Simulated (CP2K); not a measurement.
Consider nitrobenzene at its PBE geometry (Å).

```xyz
14

O     2.9892   -0.8461   -0.1092
N     2.3268    0.1848    0.0883
O     2.8054    1.3048    0.3388
C     0.8508    0.0661    0.0302
C     0.2813   -1.1798   -0.2417
C    -1.1094   -1.2799   -0.2924
C    -1.9043   -0.1486   -0.0736
C    -1.3129    1.0898    0.1985
C     0.0766    1.2055    0.2524
H     0.9261   -2.0398   -0.4066
H    -1.5750   -2.2420   -0.5032
H    -2.9901   -0.2330   -0.1148
H    -1.9347    1.9674    0.3706
H     0.5704    2.1508    0.4629
```

Method: CP2K XAS_TDP, all-electron GAPW, PBEh(45%), aug-cc-pVDZ, TDA, no relativity.

Q: Where do the O K-edge lines lie, and how strong are they?

Leading lines: O1 526.59 eV and O3 526.60 eV. The leading line of an atom is its first one with 35 % of the strongest within 2.5 eV of its lowest line over the strength cut. 

The first six lines of each atom with a strength over 0.0015:

```tsv
atom	energy (eV)	states	strength, one atom
O1 (bonded to N)	526.59	1	0.0355
	532.67	1	0.0044
	533.54	1	0.0075
	533.74	1	0.0211
	534.18	1	0.0031
	534.21	1	0.0022
O3 (bonded to N)	526.60	1	0.0353
	532.65	1	0.0051
	533.52	1	0.0098
	533.70	1	0.0199
	534.17	1	0.0031
	534.19	1	0.0020
```

Lines are vertical, at one geometry, with no vibrational structure. Without a correction of the core level, line positions, and the gaps between valence and Rydberg lines, follow the share of exact exchange. At this level such K lines come out 3 to 6 eV under measured ones. These values hold no scalar relativity, about 0.4 eV for O 1s. Rydberg lines, and the discretised continuum above threshold, depend on the basis and the box.

Wall times in the study that this comes from, which may hold more runs than are used here (CP2K, C6H5NO2, 14 atoms), all on 4 threads of Arm Neoverse V1, shared host:

| run | level | basis | runs | wall time |
| --- | --- | --- | --- | --- |
| relaxation | PBE | TZV2P-MOLOPT | 1 | 2.4 min |
| core-level spectrum | PBEh(45%), all-electron | aug-cc-pVDZ | 4 | 29 to 93 s each |
| core-level spectrum | B3LYP, all-electron | aug-cc-pVDZ | 1 | 93 s |
| core-level spectrum (altered settings) | PBEh(45%), all-electron | 6-311G** | 1 | 47 s |
| core-level spectrum (altered settings) | PBEh(45%), all-electron | aug-cc-pVDZ | 1 | 65 s |

[Banner, clock and machine lines of the logs are left out without a mark of their own.]

[Logs are printed without paths, hosts, clocks, repeated set-up lines and the standing remarks that a program may print on its own settings, such as how far it seeks lower states.]

[Hosts, paths, dates, database ids (printed as entryN), source tags and the programs' standing remarks are cut or masked in the printed files.]
